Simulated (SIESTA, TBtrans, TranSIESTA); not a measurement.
**Transport through 4 layers of LiF(001) between Ag(100) leads (relaxed at zero bias, lead layers held)**

Which level of theory is enough for the transmission of 4 layers of LiF(001) between Ag(100) leads (relaxed at zero bias, lead layers held)? The current runs along the third cell vector; the first and last atoms are layers of the leads.

Main program and level: SIESTA 5.4.2, TranSIESTA 5.4.2 and TBtrans 5.4.2; PBE, numerical atomic orbitals (DZP), PseudoDojo norm-conserving files converted to PSML; other levels are named step by step, in the first sound run; inputs show where later runs differ.

## (1) Starting point

The cell holds 20 atoms: 12 Ag, 4 F and 4 Li. Cell: a = 2.934 Å, b = 2.934 Å, c = 34.375 Å, α = 90.0°, β = 90.0°, γ = 90.0°. Regions: left electrode layer, 4 atoms (4 Ag); scattering region, 12 atoms (4 Ag, 4 F and 4 Li); right electrode layer, 4 atoms (4 Ag). The structure's axis is c.

## (2) Relaxation with the leads held

Contact distances set the coupling to the leads, so they are relaxed before any transport step; the lead layers are held so that they stay copies of the electrode cell.

RELAX.fdf reads:

```
SystemLabel RELAX
NumberOfAtoms 20
NumberOfSpecies 3
%block ChemicalSpeciesLabel
  1 47 Ag
  2 9 F
  3 3 Li
%endblock ChemicalSpeciesLabel
LatticeConstant 1.0 Ang
%block LatticeVectors
  2.934493 0.000000 0.000000
  0.000000 2.934493 0.000000
  0.000000 0.000000 34.375000
%endblock LatticeVectors
AtomicCoordinatesFormat Ang
%block AtomicCoordinatesAndAtomicSpecies
  0.000000 0.000000 1.037500 1
  1.467247 1.467247 3.112500 1
  0.000000 0.000000 5.187500 1
  1.467247 1.467247 7.262500 1
  0.000000 0.000000 9.337500 1
  1.467247 1.467247 11.412500 1
  1.467247 1.467247 14.112500 2
  0.000000 0.000000 14.112500 3
  0.000000 0.000000 16.162500 2
  1.467247 1.467247 16.162500 3
  1.467247 1.467247 18.212500 2
  0.000000 0.000000 18.212500 3
  0.000000 0.000000 20.262500 2
  1.467247 1.467247 20.262500 3
  0.000000 0.000000 22.962500 1
  1.467247 1.467247 25.037500 1
  0.000000 0.000000 27.112500 1
  1.467247 1.467247 29.187500 1
  0.000000 0.000000 31.262500 1
  1.467247 1.467247 33.337500 1
%endblock AtomicCoordinatesAndAtomicSpecies
XC.Functional GGA
XC.Authors PBE
PAO.BasisSize DZP
PAO.EnergyShift 0.01 Ry
PAO.SplitNorm 0.15
Mesh.Cutoff 250 Ry
ElectronicTemperature 800 K
Spin non-polarized
MaxSCFIterations 70
SCF.MustConverge true
SCF.DM.Tolerance 0.001
SCF.H.Tolerance 0.01 eV
SCF.Mixer.Method Pulay
SCF.Mixer.Weight 0.05
SCF.Mixer.History 10
WriteMullikenPop 1
PAO.Polarization.NonPerturbative true
%block kgrid.MonkhorstPack
  6 0 0 0.0
  0 6 0 0.0
  0 0 2 0.0
%endblock kgrid.MonkhorstPack
Diag.ParallelOverK true
MD.TypeOfRun Broyden
MD.Steps 16
MD.MaxForceTol 0.08 eV/Ang
MD.MaxDispl 0.15 Ang
Geometry.Must.Converge false
WriteForces true
WriteMDXmol true
%block Geometry.Constraints
  atom [1 -- 4]
  atom [17 -- 20]
%endblock Geometry.Constraints
```

On the command line:

```console
> OMP_NUM_THREADS=1 mpirun -n 4 siesta RELAX.fdf > relax.out
```

Log:

```text
[set-up: chosen lines alone; mixer, timer, moment and ruler lines and repeats of a warning are left out throughout]
                           *  WELCOME TO SIESTA  *
reinit: Reading from file RELAX.fdf
reinit: System Label: RELAX
Semicore shell(s) with  8 electrons included in the valence for Ag
Semicore shell(s) with  2 electrons included in the valence for Li
%block PAO.Basis                 # Define Basis set
# WARNING: This information might be incomplete!
Ag                    5                    # Species label, number of l-shells
 n=4   0   1                         # n, l, Nzeta
   2.481
   1.000
 n=5   0   2                         # n, l, Nzeta
   6.899      5.057
   1.000      1.000
 n=4   1   1                         # n, l, Nzeta
   2.799
   1.000
 n=5   1   1                         # n, l, Nzeta
   6.899
   1.000
 n=4   2   2                         # n, l, Nzeta
   4.369      2.859
   1.000      1.000
F                     3                    # Species label, number of l-shells
 n=2   0   2                         # n, l, Nzeta
   3.215      2.050
   1.000      1.000
 n=2   1   2                         # n, l, Nzeta
   3.929      2.489
   1.000      1.000
 n=3   2   1                         # n, l, Nzeta
   3.929
   1.000
Li                    3                    # Species label, number of l-shells
 n=1   0   1                         # n, l, Nzeta
   2.447
   1.000
 n=2   0   2                         # n, l, Nzeta
   8.986      6.783
   1.000      1.000
 n=2   1   1                         # n, l, Nzeta
   8.986
   1.000
%endblock PAO.Basis
siesta: System type = bulk
initatomlists: Number of atoms, orbitals, and projectors:     20   304   300
redata: Spin configuration                          = none
redata: Mesh Cutoff                                 =   250.0000 Ry
redata: Max. number of SCF Iter                     =       70
Total number of electrons:   268.000000
siesta: k-grid: Number of k-points = 46
  [ 1 -- 4 ]
  [ 17 -- 20 ]
                        Begin Broyden opt. move =      0
Attempting to read DM from file... Failed...
InitMesh: MESH = 30 x 30 x 360 = 324000
InitMesh: Mesh cutoff (required, used) =   250.000   288.854 Ry
[...]
iscf     Eharris(eV)        E_KS(eV)     FreeEng(eV)     dDmax    Ef(eV) dHmax(eV)
   scf:    1   -52463.483896   -53549.658168   -53549.748901  1.484314 -1.081418202.454623
   scf:    2   -37601.821288   -49235.547434   -49235.707077  3.052557 -0.820609560.399902
   scf:    3   -52446.775506   -53934.026940   -53934.095111  3.280942 -2.031206111.001121
   scf:    4   -54100.651412   -54049.237072   -54049.333323  0.189103 -2.360724 32.513501
   scf:    5   -54076.285102   -54064.893826   -54064.979254  0.138281 -2.651445 14.427900
   scf:    6   -54087.057576   -54081.258754   -54081.327784  0.434255 -3.509786  8.757309
   scf:    7   -54079.846391   -54081.739135   -54081.809801  0.148351 -3.630413 13.365913
   scf:    8   -54084.613530   -54083.928732   -54084.009446  0.031397 -3.588162  3.950785
   scf:    9   -54083.919546   -54084.003913   -54084.086477  0.007555 -3.570293  1.407658
   scf:   10   -54083.982320   -54084.009530   -54084.091749  0.012749 -3.519936  2.166042
   scf:   11   -54083.841637   -54084.031057   -54084.111120  0.006095 -3.523949  2.099958
   scf:   12   -54083.878592   -54084.039619   -54084.120966  0.021221 -3.503396  1.909753
[... 65 or more further cycles, with the geometry moves between them ...]
   scf:   10   -54084.100945   -54084.100930   -54084.183464  0.000044 -3.528384  0.003563
SCF Convergence by DM+H criterion
max |DM_out - DM_in|         :     0.0000441087
max |H_out - H_in|      (eV) :     0.0035634747
SCF cycle converged after 10 iterations
[...]
siesta: E_KS(eV) =           -54084.1009
[...]
Max    0.080129    constrained
[...]
Begin Broyden opt. move =      6
[...]
InitMesh: MESH = 30 x 30 x 360 = 324000
InitMesh: Mesh cutoff (required, used) =   250.000   288.854 Ry
[...]
iscf     Eharris(eV)        E_KS(eV)     FreeEng(eV)     dDmax    Ef(eV) dHmax(eV)
   scf:    1   -54084.060040   -54084.090874   -54084.172091  0.028323 -3.568040  1.016647
   scf:    2   -53942.113577   -54037.054877   -54037.111099  0.103031 -3.257198 63.444441
   scf:    3   -54084.601009   -54084.102954   -54084.184609  0.101656 -3.562610  0.315325
   scf:    4   -54084.104082   -54084.103821   -54084.185490  0.000250 -3.562350  0.252038
   scf:    5   -54084.104097   -54084.104060   -54084.185762  0.000325 -3.559529  0.173009
   scf:    6   -54084.104341   -54084.104230   -54084.185953  0.000222 -3.557440  0.110180
   scf:    7   -54084.104329   -54084.104332   -54084.186068  0.000711 -3.550854  0.027623
   scf:    8   -54084.104245   -54084.104323   -54084.186050  0.000127 -3.550619  0.052888
   scf:    9   -54084.103797   -54084.104202   -54084.185952  0.000173 -3.550649  0.109148
   scf:   10   -54084.104326   -54084.104346   -54084.186081  0.000154 -3.550558  0.013255
   scf:   11   -54084.104343   -54084.104345   -54084.186083  0.000046 -3.550627  0.001615
SCF Convergence by DM+H criterion
max |DM_out - DM_in|         :     0.0000459461
max |H_out - H_in|      (eV) :     0.0016147480
SCF cycle converged after 11 iterations
[...]
siesta: E_KS(eV) =           -54084.1043
[...]
Max    0.023194    constrained
[...]
outcoor: Relaxed atomic coordinates (Ang):
[...]
siesta: Final energy (eV):
siesta:  Band Struct. =   -8370.424242
siesta:       Kinetic =   19639.448448
siesta:       Hartree =   45164.287088
siesta:         Edftu =       0.000000
siesta:       Eso     =       0.000000
siesta:    Ext. field =       0.000000
siesta:         Exch. =   -7894.653304
siesta:         Corr. =    -456.392336
siesta:     Bulk bias =       0.000000
siesta:   Exch.-corr. =   -8351.045640
siesta:  Ion-electron = -111093.640877
siesta:       Ion-ion =     556.846635
siesta:       Ekinion =       0.000000
siesta: D3 dispersion =       0.000000
siesta:         Total =  -54084.104345
siesta:         Fermi =      -3.550627
[...]
WARNING: BASIS_ENTHALPY and BASIS_HARRIS_ENTHALPY files are deprecated. They will be removed in future releases.
[...]
Mulliken Atomic Populations:
Atom #   charge [q] valence [e]  Species
     1     0.000239   18.999761  Ag
     2    -0.001339   19.001339  Ag
     3     0.002354   18.997646  Ag
     4    -0.003002   19.003002  Ag
     5    -0.073414   19.073414  Ag
     6     0.147250   18.852750  Ag
     7    -0.345687    7.345687  F
     8     0.263092    2.736908  Li
     9    -0.385231    7.385231  F
    10     0.395760    2.604240  Li
    11    -0.385235    7.385235  F
    12     0.395748    2.604252  Li
    13    -0.345705    7.345705  F
    14     0.263107    2.736893  Li
    15     0.147274   18.852726  Ag
    16    -0.073440   19.073440  Ag
    17    -0.003013   19.003013  Ag
    18     0.002342   18.997658  Ag
    19    -0.001341   19.001341  Ag
    20     0.000242   18.999758  Ag
--------------------
 Total     0.000000
[...]
Job completed
Job completed
```

Elapsed: 3.7 min, on 4 MPI ranks of Arm Neoverse V1, shared host; peak memory 0.99 GiB.

The steps of the relaxation:

```
step  energy less that of the first step (eV)
   1                                   0.0000
   2                                  -0.0021
   3                                  -0.0114
   4                                  -0.0120
   5                                  -0.0157
   6                                  -0.0160
```

The atoms that moved most (Å):

```
atom     dx     dy      dz  length
 Li8  0.000  0.000   0.086   0.086
Li14  0.000  0.000  -0.086   0.086
 F13  0.000  0.000  -0.067   0.067
  F7  0.000  0.000   0.067   0.067
Ag15  0.000  0.000   0.031   0.031
 Ag6  0.000  0.000  -0.031   0.031
  F9  0.000  0.000   0.025   0.025
 F11  0.000  0.000  -0.025   0.025
```

The relaxed structure:

```xyz
20
Lattice="2.9345 0.0000 0.0000 0.0000 2.9345 0.0000 0.0000 0.0000 34.3750" Properties=species:S:1:pos:R:3 pbc="T T T"
Ag    0.0000    0.0000    1.0375
Ag    1.4672    1.4672    3.1125
Ag    0.0000    0.0000    5.1875
Ag    1.4672    1.4672    7.2625
Ag    0.0000    0.0000    9.3470
Ag    1.4672    1.4672   11.3812
F     1.4672    1.4672   14.1793
Li    0.0000    0.0000   14.1985
F     0.0000    0.0000   16.1876
Li    1.4672    1.4672   16.1778
F     1.4672    1.4672   18.1874
Li    0.0000    0.0000   18.1973
F     0.0000    0.0000   20.1956
Li    1.4672    1.4672   20.1766
Ag    0.0000    0.0000   22.9940
Ag    1.4672    1.4672   25.0281
Ag    0.0000    0.0000   27.1125
Ag    1.4672    1.4672   29.1875
Ag    0.0000    0.0000   31.2625
Ag    1.4672    1.4672   33.3375
```

This step gave:

```yaml
free_energy: -54084.1861 eV
fermi_energy: -3.551 eV
orbitals: 304
largest_force_component_on_a_free_atom: 0.02319 eV/Å
geometry_steps: 7
```

The path lists 6 of the run's 7 geometries; the energy of the last one is missing from the table. From the first geometry to the last the energy changes by -0.0194 eV.

## (3) Bulk run of the lead

This step: PBE, numerical atomic orbitals (DZP), PseudoDojo norm-conserving files converted to PSML; periodic bulk run (SIESTA 5.4.2).

System of this step: principal layer of the lead. Symmetry: Fm-3m, No. 225, cubic system. The conventional cell has a = 4.150 Å, b = 4.150 Å, c = 4.150 Å, α = 90.00°, β = 90.00°, γ = 90.00°. Nearest to Ag lie 12 Ag at 2.93 Å.

First the electrode alone: a periodic run of one principal layer, saved for the self-energies. Its Fermi level is the reference for all that follows.

ELEC.fdf reads:

```
SystemLabel ELEC
NumberOfAtoms 4
NumberOfSpecies 3
%block ChemicalSpeciesLabel
  1 47 Ag
  2 9 F
  3 3 Li
%endblock ChemicalSpeciesLabel
LatticeConstant 1.0 Ang
%block LatticeVectors
  2.934493 0.000000 0.000000
  0.000000 2.934493 0.000000
  0.000000 0.000000 8.300000
%endblock LatticeVectors
AtomicCoordinatesFormat Ang
%block AtomicCoordinatesAndAtomicSpecies
  0.000000 0.000000 1.037500 1
  1.467247 1.467247 3.112500 1
  0.000000 0.000000 5.187500 1
  1.467247 1.467247 7.262500 1
%endblock AtomicCoordinatesAndAtomicSpecies
XC.Functional GGA
XC.Authors PBE
PAO.BasisSize DZP
PAO.EnergyShift 0.01 Ry
PAO.SplitNorm 0.15
Mesh.Cutoff 300 Ry
ElectronicTemperature 300 K
Spin non-polarized
MaxSCFIterations 200
SCF.MustConverge true
SCF.DM.Tolerance 0.0001
SCF.H.Tolerance 0.001 eV
SCF.Mixer.Method Pulay
SCF.Mixer.Weight 0.05
SCF.Mixer.History 10
WriteMullikenPop 1
PAO.Polarization.NonPerturbative true
%block kgrid.MonkhorstPack
  10 0 0 0.0
  0 10 0 0.0
  0 0 12 0.0
%endblock kgrid.MonkhorstPack
Diag.ParallelOverK true
TS.HS.Save true
TS.DE.Save true
```

On the command line:

```console
> OMP_NUM_THREADS=1 mpirun -n 4 siesta ELEC.fdf > dzp.lead.out
```

Log:

```text
[set-up: chosen lines alone; mixer, timer, moment and ruler lines and repeats of a warning are left out throughout]
                           *  WELCOME TO SIESTA  *
reinit: Reading from file ELEC.fdf
reinit: System Label: ELEC
Semicore shell(s) with  8 electrons included in the valence for Ag
Semicore shell(s) with  2 electrons included in the valence for Li
%block PAO.Basis                 # Define Basis set
# WARNING: This information might be incomplete!
Ag                    5                    # Species label, number of l-shells
 n=4   0   1                         # n, l, Nzeta
   2.481
   1.000
 n=5   0   2                         # n, l, Nzeta
   6.899      5.057
   1.000      1.000
 n=4   1   1                         # n, l, Nzeta
   2.799
   1.000
 n=5   1   1                         # n, l, Nzeta
   6.899
   1.000
 n=4   2   2                         # n, l, Nzeta
   4.369      2.859
   1.000      1.000
F                     3                    # Species label, number of l-shells
 n=2   0   2                         # n, l, Nzeta
   3.215      2.050
   1.000      1.000
 n=2   1   2                         # n, l, Nzeta
   3.929      2.489
   1.000      1.000
 n=3   2   1                         # n, l, Nzeta
   3.929
   1.000
Li                    3                    # Species label, number of l-shells
 n=1   0   1                         # n, l, Nzeta
   2.447
   1.000
 n=2   0   2                         # n, l, Nzeta
   8.986      6.783
   1.000      1.000
 n=2   1   1                         # n, l, Nzeta
   8.986
   1.000
%endblock PAO.Basis
siesta: System type = bulk
initatomlists: Number of atoms, orbitals, and projectors:      4    76    72
redata: Spin configuration                          = none
redata: Mesh Cutoff                                 =   300.0000 Ry
redata: Max. number of SCF Iter                     =      200
Total number of electrons:    76.000000
siesta: k-grid: Number of k-points = 660
Attempting to read DM from file... Failed...
InitMesh: MESH = 32 x 32 x 90 = 92160
InitMesh: Mesh cutoff (required, used) =   300.000   324.961 Ry
[...]
iscf     Eharris(eV)        E_KS(eV)     FreeEng(eV)     dDmax    Ef(eV) dHmax(eV)
   scf:    1   -16813.320232   -16851.165799   -16851.169109  1.344893 -0.320933 13.184916
   scf:    2   -16860.070717   -16855.728457   -16855.730987  0.179246 -0.621966 11.371244
   scf:    3   -16873.970710   -16868.509598   -16868.513023  0.853239 -1.947045  0.536641
   scf:    4   -16868.221364   -16868.425286   -16868.428471  0.082885 -2.102119  0.939258
   scf:    5   -16868.576825   -16868.511838   -16868.515224  0.074983 -2.140348  0.404751
   scf:    6   -16868.531860   -16868.528106   -16868.531487  0.037732 -2.114794  0.048035
   scf:    7   -16868.525503   -16868.527459   -16868.530846  0.013138 -2.123498  0.095260
   scf:    8   -16868.528783   -16868.528383   -16868.531768  0.007188 -2.115453  0.001961
mix: Pulay -- inversion failed, > SVD [rank/size] 4 / 7
   scf:    9   -16868.528383   -16868.528383   -16868.531768  0.000255 -2.115232  0.001056
   scf:   10   -16868.528383   -16868.528383   -16868.531768  0.000068 -2.115239  0.001562
   scf:   11   -16868.528383   -16868.528383   -16868.531768  0.000012 -2.115244  0.001638
   scf:   12   -16868.528383   -16868.528383   -16868.531768  0.000021 -2.115249  0.001446
   scf:   13   -16868.528383   -16868.528383   -16868.531769  0.000145 -2.115308  0.000026
   scf:   14   -16868.528383   -16868.528383   -16868.531769  0.000000 -2.115308  0.000023
SCF Convergence by DM+H criterion
max |DM_out - DM_in|         :     0.0000004717
max |H_out - H_in|      (eV) :     0.0000234105
SCF cycle converged after 14 iterations
[...]
siesta: E_KS(eV) =           -16868.5284
[...]
Max    0.003263    constrained
[...]
siesta: Final energy (eV):
siesta:  Band Struct. =   -2409.512007
siesta:       Kinetic =    5764.240798
siesta:       Hartree =    3974.361372
siesta:         Edftu =       0.000000
siesta:       Eso     =       0.000000
siesta:    Ext. field =       0.000000
siesta:         Exch. =   -2381.760631
siesta:         Corr. =    -137.866713
siesta:     Bulk bias =       0.000000
siesta:   Exch.-corr. =   -2519.627344
siesta:  Ion-electron =  -14013.649725
siesta:       Ion-ion =  -10073.853485
siesta:       Ekinion =       0.000000
siesta: D3 dispersion =       0.000000
siesta:         Total =  -16868.528383
siesta:         Fermi =      -2.115308
[...]
WARNING: BASIS_ENTHALPY and BASIS_HARRIS_ENTHALPY files are deprecated. They will be removed in future releases.
[...]
Mulliken Atomic Populations:
Atom #   charge [q] valence [e]  Species
     1    -0.000000   19.000000  Ag
     2     0.000000   19.000000  Ag
     3    -0.000000   19.000000  Ag
     4     0.000000   19.000000  Ag
--------------------
 Total    -0.000000
[...]
Job completed
Job completed
```

Elapsed: 17 s, on 4 MPI ranks; peak memory 0.7 GiB.

This step gave:

| Property | Result |
| --- | --- |
| free energy | -16868.5318 eV |
| Fermi energy | -2.115 eV |
| orbitals | 76 |
| largest coupling past the next principal layer | 0 eV |

SIESTA lists orbital radii in bohr. The longest on the lead's atoms, 6.90 bohr, is 3.65 Å, so two such orbitals overlap up to 7.30 Å; the nearest atoms of layers two apart are 10.58 Å apart. The projectors of the pseudopotentials let the Hamiltonian reach a little farther than the overlap.

A principal layer may touch only the next one. The stored Hamiltonian has no element past the next layer.

[end of part 1 of 4]

[Logs are printed without paths, hosts, clocks, repeated set-up lines and the standing remarks that a program may print on its own settings, such as how far it seeks lower states.]

[Hosts, paths, dates, database ids (printed as entryN), source tags and the programs' standing remarks are cut or masked in the printed files.]

[The hand estimate by Mott's formula is printed only where it lies within 25 % of the full integral.]
